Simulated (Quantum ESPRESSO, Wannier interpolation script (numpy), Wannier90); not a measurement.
# Hall response of films of growing thickness, starting from NiPt, part 3 of 3

Aim: see how the sheet conductances change as layers are added, starting from NiPt.

Quantum ESPRESSO and Wannier90; PBE, plane waves, spinors with spin–orbit coupling; Wannier interpolation.

So far. Step 9 (Interpolation on dense meshes): On the meshes from coarse to fine the spin Hall component z:xy at 300 K reads 3.675, 3.716 and 3.714 (hbar/e) e²/h. The last step changes it by under 1 %, so at the Fermi energy the sum has settled for this model. Step 10 (The state with spin–orbit coupling, Quantum ESPRESSO): The run ends ferromagnetic, in the typed pattern.

### 12. Berry-phase sums

Level of this step: Wannier interpolation of PBE plane-wave DFT on spinors with spin-orbit coupling, PseudoDojo norm-conserving fully relativistic potentials; rigid bands, intrinsic parts; majority spin along the axis (Wannier interpolation script (numpy)).

The same sums are made on Wannier90's model.

Contents of berry.in:

```
seed = w
model = wannier90
reduce_mesh = true
fermi_energy = 9.28569
temperature = 300
threads = 8
electrons = 50
moments = 0.000 -0.000 -0.024  -0.000 0.000 -0.051  0.000 -0.000 0.073  -0.000 0.000 0.222  -0.000 0.000 0.836
meshes = 25 25 1  60 60 1  85 85 1
outer_window = -0.86 71.72
frozen_window = -0.86 11.29
l_leaves_out = 2 5 8 11 14  # p shells of the metals
broadening = 0.2
plane = -0.5 -0.5 -0.0  1 0 0  0 1 0
plane_points = 61
node_window = 0.2
node_mesh = 10
```

The run is started by

```sh
$ python berry.py berry.in
```

The program printed:

```text
Wannier interpolation of Berry-phase quantities

 bands 398, functions 90, k-points 25 (5 5 1), neighbours 8
 states in the outer window: 376 to 396; frozen: 50 to 62
 subspace: Omega_I = 57.3001 A^2 [...]; least singular value of the projections 1.28e-01; [...]; share on the trial orbitals 0.9790
 total spread 100.0300 A^2
   n      centre (A)                     spread (A^2)
   1    0.0000    0.0000    6.0029     1.6349
   2    0.0000    0.0000    6.0027     1.6371
   3    0.0000    0.0000    5.8098     1.7172
   4    0.0000    0.0000    5.8087     1.7215
   5    0.0000    0.0115    5.9593     1.5290
   6    0.0000    0.0119    5.9586     1.5293
[...]
sums are averaged over 6 operations of the point group (3 with time reversal)
 Fermi level of the model for 50 electrons at 300 K: 9.2775 eV (-8 meV from the typed one)
 model ready after 16 s

 anomalous Hall conductivity at the Fermi level (S/cm)
   mesh            T = 0: yz          zx          xy    |  T: yz          zx          xy       seconds   points summed
   25   25    1          0.0         0.0      -141.9  |         0.0         0.0      -485.4       2.9       625
   60   60    1          0.0         0.0       168.5  |         0.0         0.0      -536.7       3.0       775
   85   85    1          0.0         0.0         1.2  |         0.0         0.0      -183.2       5.6      1425
 mesh 25 25 1: spin Hall z:xy x:yz y:zx    1150.1     144.1     261.7; orbital     829.8   -1099.1     315.1; Nernst   0.000   0.000   1.442
 mesh 60 60 1: spin Hall z:xy x:yz y:zx    1110.5      67.8     213.0; orbital     857.4   -1123.7     343.3; Nernst   0.000   0.000   0.014
 mesh 85 85 1: spin Hall z:xy x:yz y:zx    1134.7     119.0     244.4; orbital     846.7   -1108.0     319.9; Nernst   0.000   0.000   0.918
 largest part removed by the averaging on the shifted mesh 25 25 1 (noise of model and mesh): ahc 23, shc 326, ohc 77

 at the Fermi level, T = 300 K: states below 49.999, density of states 9.612 /eV a cell
 anomalous Nernst conductivity yz zx xy (A/(m K)):     0.000     0.000     0.918
 plasma energies xx yy zz (eV):    4.365    4.365    0.000
 spin moment of the model (muB):    0.000    0.000    1.151
 orbital moment about the atoms (muB):   0.0000   0.0000   0.1632
 spin Hall conductivity ((hbar/e) S/cm); rows current, columns field
   x      -191.0        0.0        0.0
             0.0      191.0      119.0
             0.0     -244.4        0.0
   y         0.0      191.0     -119.0
           191.0        0.0        0.0
           244.4        0.0        0.0
   z         0.0     1134.7        0.0
         -1134.7        0.0        0.0
             0.0        0.0        0.0
 orbital (atom-centred) Hall conductivity ((hbar/e) S/cm); rows current, columns field
   x        26.3        0.0        0.0
             0.0      -26.3    -1108.0
             0.0     -319.9        0.0
   y         0.0      -26.3     1108.0
           -26.3        0.0        0.0
           319.9        0.0        0.0
   z         0.0      846.7        0.0
          -846.7        0.0        0.0
             0.0        0.0        0.0
 Berry curvature dipole D_ab:   0.0000  -0.0800   0.0000   0.0800   0.0000   0.0000   0.0000   0.0000   0.0000

[...]
curvature map on 61 x 61 points: largest |Omega| x y z (A^2)      255.5      295.0      930.7

 touching points of neighbouring bands within 0.2 eV: 2 found (6 s; the search isn't exhaustive)
    k (fractional)              lower band  E-EF (eV)  Chern number
  -0.1617  -0.2121   0.0000       52       0.092 line or unresolved
  -0.2121  -0.1617   0.0000       52       0.092 line or unresolved

 done after 63 s
```

Run time: 64 s. Hardware: 8 threads of Arm Neoverse V2, shared host; peak memory 2.3 GiB.

The model misses the run's bands near the Fermi energy by more than 50 meV r.m.s. or 400 meV, so its sums are not taken as properties.

Numbers from this step:

| Quantity | Value |
| --- | --- |
| least singular value of the projections | 0.1277 |
| miss along the path near the Fermi energy, r.m.s. | 0.0351 eV |
| miss along the path near the Fermi energy, largest | 0.4463 eV |

### 13. Side by side

```csv
run,"Hall conductance, xy (e²/h)",spin Hall conductance ((hbar/e) e²/h),"miss along the path near the Fermi energy, r.m.s. (eV)"
Ni on 1 layer of Pt,-0.717,2.12,0.0371
Ni on 2 layers of Pt,0.495,3.71,0.0346
```

The runs together. Table of anomalous Hall conductivity by shift of the Fermi energy, zero at the neutral filling:

```csv
shift of the Fermi energy (eV),Ni on 1 layer of Pt (e²/h),Ni on 2 layers of Pt (e²/h)
-1.50,-2.33,-1.96
-1.40,-2.08,-0.332
-1.35,-1.76,-0.409
-1.25,-1.31,-0.5
-1.20,-1.39,-0.864
-1.10,-1.21,-0.664
-1.00,-1.32,-2.13
-0.95,-0.94,-1.26
-0.85,0.565,-0.227
-0.75,-0.285,-1.70
-0.70,-1.83,-2.87
-0.60,-2.23,-2.88
-0.55,-2.07,-2.65
-0.45,-3.06,-2.58
-0.35,-2.16,-2.36
-0.30,-2.96,-2.01
-0.20,-3.02,-1.42
-0.10,-1.52,-0.051
-0.05,-0.962,0.214
0.00,-0.717,0.495
0.05,-0.397,1.01
0.10,0.399,1.15
0.20,1.56,0.798
0.30,1.86,0.782
0.35,1.52,0.471
0.45,0.582,0.233
0.55,0.573,0.33
0.60,0.56,0.377
0.70,0.487,0.268
0.75,0.447,0.238
0.85,0.376,0.248
0.95,0.317,0.229
1.00,0.29,0.201
1.10,0.243,0.154
1.20,0.225,0.169
1.25,0.241,0.166
1.35,0.134,0.152
1.40,0.039,0.146
1.50,-0.088,0.134
```

### 14. Outcome

```json
{"Hall conductance, xy, Ni on 1 layer of Pt": "-0.717 e²/h", "Hall conductance, xy, Ni on 2 layers of Pt": "0.495 e²/h"}
```

In words: Along the series the Hall conductance, xy reads -0.717 and 0.495 e²/h ; its largest size is found for Ni on 1 layer of Pt, and it changes sign. The cells are built from the volumes of the elements and weren't relaxed. The net moments of the self-consistent runs, an atom, are 0.53 μB (Ni on 1 layer of Pt), 0.42 μB (Ni on 2 layers of Pt) and 0.21 μB (Ni on 4 layers of Pt). 1 further run of the series didn't reach a zone sum or differed in other settings, and is left out. Only the intrinsic part is computed; wherever there are carriers, scattering adds side-jump and skew parts of either sign. The typed magnetic state was kept; it was not shown to be the lowest, and a real sample may order otherwise. The atoms were not relaxed.

[Logs and program files are shortened in this print: banners, set-up blocks, solver, clock and traceback lines can be left out without a mark of their own.]

[Logs are printed without paths, hosts, clocks, repeated set-up lines and the standing remarks that a program may print on its own settings, such as how far it seeks lower states.]

[Hosts, paths, dates, database ids (printed as entryN), source tags and the programs' standing remarks are cut or masked in the printed files.]

[Where a cell is said to come from a database of computed structures, the database is the Materials Project.]

[Lattice constants of own cells that a recipe calls measured were typed without a cited source.]

[This study's Quantum ESPRESSO runs used version 7.5.]
